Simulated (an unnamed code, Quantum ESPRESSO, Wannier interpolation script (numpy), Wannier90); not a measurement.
# Do two codes agree on the Hall response of 1T MoFCl monolayer?, part 3 of 3

The same cell of 1T MoFCl monolayer goes through two programs. Which numbers are robust?

unnamed code, and Quantum ESPRESSO with Wannier90; PBE with U = 2 eV on Mo, plane waves, spinors with spin–orbit coupling; Wannier interpolation.

So far. Step 7 (Interpolation on dense meshes): On the meshes from coarse to fine the spin Hall component z:xy at 300 K reads 0.008, 0.008 and 0.008 (hbar/e) e²/h. The value is small. Step 8 (Self-consistent run, Quantum ESPRESSO): The run ends ferromagnetic, in the typed pattern.

### 12. Sums over the zone

Level of this step: Wannier interpolation of PBE+U plane-wave DFT on spinors with spin-orbit coupling, PseudoDojo norm-conserving fully relativistic potentials; rigid bands, intrinsic parts; majority spin along the axis (Wannier interpolation script (numpy)).

The same sums are made on Wannier90's model.

A script takes Wannier90's subspace and gauge as they are, with no iterations of its own, and reads the exact spin matrices. Pairs of states closer than 0.02 eV are damped in the spin and orbital sums (the key broadening serves the optics alone). Meshes are rounded to multiples of the Wannier mesh, and the results are averaged over the point group, which imposes its zeros and equalities. The cell holds 15.6 Å along the normal, vacuum included. Logs give S/cm of that cell; tables and results give the sheet's conductance, and components with a current or field along the normal have no meaning. The axis is that of the majority spin, which the programs print as a positive magnetization.

Input file berry.in:

```
seed = w
model = wannier90
reduce_mesh = true
fermi_energy = 1.04955
temperature = 300
threads = 4
moments = -0.000 0.000 1.311  -0.000 0.000 0.034  0.000 -0.000 0.016
meshes = 55 55 1  120 120 1  180 180 1
outer_window = -24.58 21.77
frozen_window = -24.58 2.87
broadening = 0.1
plane = -0.5 -0.5 -0.0  1 0 0  0 1 0
plane_points = 61
```

On the command line:

```bash
$ python berry.py berry.in
```

The program printed:

```text
Wannier interpolation of Berry-phase quantities

 bands 94, functions 28, k-points 25 (5 5 1), neighbours 8
 states in the outer window: 81 to 93; frozen: 24 to 26
 subspace: Omega_I = 24.1461 A^2 [...]; least singular value of the projections 1.57e-01; [...]; share on the trial orbitals 0.9356
 total spread 32.0020 A^2
   n      centre (A)                     spread (A^2)
   1    0.0000    0.0000    9.0172     2.1772
   2    0.0000    0.0000    9.0436     2.3344
   3    0.0000    0.0000    7.8999     1.1942
   4    0.0000    0.0000    7.8671     1.5111
   5    0.0000    0.0364    7.8943     1.2921
   6    0.0000    0.0389    7.9246     1.3352
[...]
sums are averaged over 6 operations of the point group (3 with time reversal)
 model ready after 1 s

 anomalous Hall conductivity at the Fermi level (S/cm)
   mesh            T = 0: yz          zx          xy    |  T: yz          zx          xy       seconds   points summed
   55   55    1          0.0         0.0         0.0  |         0.0         0.0        -1.0       1.2      3025
  120  120    1          0.0         0.0         0.0  |         0.0         0.0        -1.1       1.1      2725
  180  180    1          0.0         0.0         0.0  |         0.0         0.0        -1.1       2.3      5875
 mesh 55 55 1: spin Hall z:xy x:yz y:zx       2.2      -1.5      -0.4; orbital      13.8     -74.9    -121.4; Nernst   0.000   0.000  -0.030
 mesh 120 120 1: spin Hall z:xy x:yz y:zx       2.2      -1.5      -0.4; orbital      13.9     -74.9    -121.4; Nernst   0.000   0.000  -0.031
 mesh 180 180 1: spin Hall z:xy x:yz y:zx       2.2      -1.5      -0.4; orbital      13.8     -74.9    -121.4; Nernst   0.000   0.000  -0.031
 largest part removed by the averaging on the shifted mesh 55 55 1 (noise of model and mesh): ahc 0, shc 0, ohc 0

 at the Fermi level, T = 300 K: states below 20.000, density of states 0.020 /eV a cell
 anomalous Nernst conductivity yz zx xy (A/(m K)):     0.000     0.000    -0.031
 plasma energies xx yy zz (eV):    0.105    0.105    0.000
 spin moment of the model (muB):    0.000    0.000    2.003
 orbital moment about the atoms (muB):   0.0000   0.0000   0.4279
 spin Hall conductivity ((hbar/e) S/cm); rows current, columns field
   x         4.6        0.0        0.0
             0.0       -4.6       -1.5
             0.0        0.4        0.0
   y         0.0       -4.6        1.5
            -4.6        0.0        0.0
            -0.4        0.0        0.0
   z         0.0        2.2        0.0
            -2.2        0.0        0.0
             0.0        0.0        0.0
 orbital (atom-centred) Hall conductivity ((hbar/e) S/cm); rows current, columns field
   x        -5.3        0.0        0.0
             0.0        5.3      -74.9
             0.0      121.4        0.0
   y         0.0        5.3       74.9
             5.3        0.0        0.0
          -121.4        0.0        0.0
   z         0.0       13.8        0.0
           -13.8        0.0        0.0
             0.0        0.0        0.0
[...]
curvature map on 61 x 61 points: largest |Omega| x y z (A^2)        0.4        0.4       16.9

 done after 7 s
```

It took 7.8 s on 4 threads of Arm Neoverse V1, shared host; peak memory 0.19 GiB.

The model follows the run's bands within 1.72 eV of the Fermi energy to 22 meV r.m.s. and 177 meV at worst, inside the 50 and 400 meV that were set as limits.

On the meshes from coarse to fine the Hall conductance at 300 K reads -0.004, -0.004 and -0.004 e²/h. The value is small.

On the meshes from coarse to fine the spin Hall component z:xy at 300 K reads 0.009, 0.009 and 0.009 (hbar/e) e²/h. The value is small.

### 13. The two chains compared

Potentials: norm-conserving in the unnamed code, norm-conserving in Quantum ESPRESSO (the same PseudoDojo files). Cutoffs 910 and 966 eV, self-consistent meshes 7×7×1 and 7×7×1, smearing 0.05 and 0.05 eV. U acts on each program's own orbitals.

```csv
quantity,unnamed code,Quantum ESPRESSO
"Hall conductivity, xy (e²/h)",-0.006,-0.004
"Nernst conductivity, xy (nA/K)",-0.065,-0.048
spin Hall conductivity ((hbar/e) e²/h),0.008,0.009
"miss along the path near the Fermi energy, r.m.s. (eV)",0.01851,0.0215
```

The runs together. Anomalous Hall conductivity against shift of the Fermi energy, zero at the neutral filling:

| shift of the Fermi energy (eV) | unnamed code (e²/h) | Quantum ESPRESSO (e²/h) |
| --- | --- | --- |
| -1.50 | 0.355 | 0.337 |
| -1.40 | 0.149 | 0.179 |
| -1.35 | 0.009 | 0.04 |
| -1.25 | -0.013 | -0.012 |
| -1.20 | -0.017 | -0.02 |
| -1.10 | -0.018 | -0.021 |
| -1.00 | -0.028 | -0.028 |
| -0.95 | -0.057 | -0.055 |
| -0.85 | -0.125 | -0.126 |
| -0.75 | -0.133 | -0.136 |
| -0.70 | -0.13 | -0.132 |
| -0.60 | -0.123 | -0.125 |
| -0.55 | -0.122 | -0.124 |
| -0.45 | -0.119 | -0.122 |
| -0.35 | -0.112 | -0.115 |
| -0.30 | -0.106 | -0.108 |
| -0.20 | -0.087 | -0.086 |
| -0.10 | -0.05 | -0.044 |
| -0.05 | -0.024 | -0.019 |
| 0.00 | -0.006 | -0.004 |
| 0.05 | 0 | -0.001 |
| 0.10 | 0.001 | 0 |
| 0.20 | -0.008 | -0.005 |
| 0.30 | -0.144 | -0.127 |
| 0.35 | -0.263 | -0.243 |
| 0.45 | -0.45 | -0.436 |
| 0.55 | -0.496 | -0.5 |
| 0.60 | -0.473 | -0.479 |
| 0.70 | -0.573 | -0.6 |
| 0.75 | -0.945 | -0.938 |
| 0.85 | -0.354 | -0.364 |
| 0.95 | 0.816 | 0.682 |
| 1.00 | 0.663 | 0.549 |
| 1.10 | 0.746 | 0.583 |
| 1.20 | 0.779 | 0.606 |
| 1.25 | 0.835 | 0.727 |
| 1.35 | 0.844 | 0.799 |
| 1.40 | 0.791 | 0.742 |
| 1.50 | 0.199 | 0.153 |

### 14. Results

```json
{"Hall conductivity, xy, the unnamed code": "-0.006 e²/h", "Hall conductivity, xy, Quantum ESPRESSO": "-0.004 e²/h", "spin Hall conductivity, the unnamed code": "0.008 (hbar/e) e²/h", "spin Hall conductivity, Quantum ESPRESSO": "0.009 (hbar/e) e²/h", "direct gap between filled and empty bands": "open", "Chern numbers of the planes": "0"}
```

What this shows: At the Fermi energy the Hall values are small in both programs, -0.006 and -0.004. All planes carry Chern number 0, so the filled bands give no quantised Hall current. At the Fermi energy the spin Hall values are small in both programs, 0.008 and 0.009. Both models are summed by one script on like meshes, so this tests the states and the Wannier functions, not the sum. The spin operators differ too: projected for the unnamed code, exact for Quantum ESPRESSO. The self-consistent runs give net moments of 2.01 and 2.00 μB a cell. In the results only the spin Hall component with the spin along the moments is given; where spin–orbit splittings are small, it also hangs on the damping of close pairs (0.02 eV here). Only the intrinsic part is computed; wherever there are carriers, scattering adds side-jump and skew parts of either sign. The typed magnetic state was kept; it was not shown to be the lowest, and a real sample may order otherwise.

[Logs and program files are shortened in this print: banners, set-up blocks, solver, clock and traceback lines can be left out without a mark of their own.]

[Logs are printed without paths, hosts, clocks, repeated set-up lines and the standing remarks that a program may print on its own settings, such as how far it seeks lower states.]

[Hosts, paths, dates, database ids (printed as entryN), source tags and the programs' standing remarks are cut or masked in the printed files.]

[Where a cell is said to come from a database of computed structures, the database is the Materials Project.]

[Lattice constants of own cells that a recipe calls measured were typed without a cited source.]

[This study's Quantum ESPRESSO runs used version 7.5.]
